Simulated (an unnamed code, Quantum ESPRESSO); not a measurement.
## ZrO2 [001], fluorite: pulling along c

The c axis is held at a set length while the cell relaxes sideways. How do the lateral strain and the stress follow? The strained cell has c along the load; unstrained it is a = 3.5793 Å, b = 3.5793 Å, c = 5.0618 Å, α = 90.00°, β = 90.00°, γ = 90.00°, with 6 atoms. The symmetry of the cell is held, so distortions that would lower it, which this phase may prefer, aren't tested.

Calculated with Quantum ESPRESSO 7.5, PBEsol, PseudoDojo 0.4.1 norm-conserving potentials, cutoff 1170 eV, Fermi–Dirac smearing 0.02 eV, k-mesh 8×8×6, no spin polarisation, no spin-orbit coupling.

Relaxed positions at 0 %:

```
atom       x       y       z
  Zr  0.0000  0.0000  0.0000
  Zr  0.5000  0.5000  0.5000
   O  0.5000  0.0000  0.2500
   O  0.5000  0.0000  0.7500
   O  0.0000  0.5000  0.7500
   O  0.0000  0.5000  0.2500
```

| ε_c (%) | a (Å) | c (Å) | ε_a (%) | σ (GPa, tension positive) |
| --- | --- | --- | --- | --- |
| −3 | 3.5978 | 4.9100 | 0.517 | −16.22 |
| −2 | 3.5913 | 4.9606 | 0.337 | −10.64 |
| −1 | 3.5851 | 5.0112 | 0.164 | −5.24 |
| 0 | 3.5793 | 5.0618 | 0.000 | 0.01 |
| 2 | 3.5681 | 5.1631 | −0.312 | 10.05 |
| 3 | 3.5630 | 5.2137 | −0.456 | 14.86 |

**Question.** Fit both responses and give the free strain and the stress at +1 %, a row left out above.

Least squares with y = y0 + y1 ε + y2 ε² (ε in %) gives ε_a = −0.001 + (−0.1622) ε + (0.0035) ε² and σ = 0.01 + (5.178) ε + (−0.077) ε² GPa. The linear terms put the ratio of free to applied strain at −0.162 and the Young modulus at 518 GPa.

At +1 % the free strain comes out as −0.160 %. The run itself gives −0.161 %, so the estimate misses by 0.001 %, a rounding's worth.

The stress comes out as 5.11 GPa. The run itself gives 5.10 GPa, so the estimate misses by 0.01 GPa, a rounding's worth.

Along a cube axis ν = C12/(C11 + C12) and Y = (C11 − C12)(C11 + 2C12)/(C11 + C12), so C11 = Y(1 − ν)/[(1 + ν)(1 − 2ν)] = 552 GPa and C12 = 107 GPa.

The negative ε² term means that the crystal stiffens in compression and softens in tension.

The same fit over all rows at other levels or in other programs gives the strain ratio = −0.162 with PBEsol (unnamed code) and −0.162 with PBEsol (Quantum ESPRESSO, GBRV).

Wall times in the study that this comes from, which may hold more runs than are used here (PBEsol, ZrO2), on shared hosts:

| program | run | atoms | k-mesh | cutoff | hardware | runs | wall time |
| --- | --- | --- | --- | --- | --- | --- | --- |
| unnamed code | cell relaxation | 3 | 9×9×9 | 600 eV | 4 threads of Arm Neoverse V1 | 1 | 2.9 s |
| unnamed code | cell relaxation and bands | 6 | 8×8×6 | 600 eV | 4 threads of Arm Neoverse V1 | 7 | 11 to 18 s each |

[Logs are printed without paths, hosts, clocks, repeated set-up lines and the standing remarks that a program may print on its own settings, such as how far it seeks lower states.]
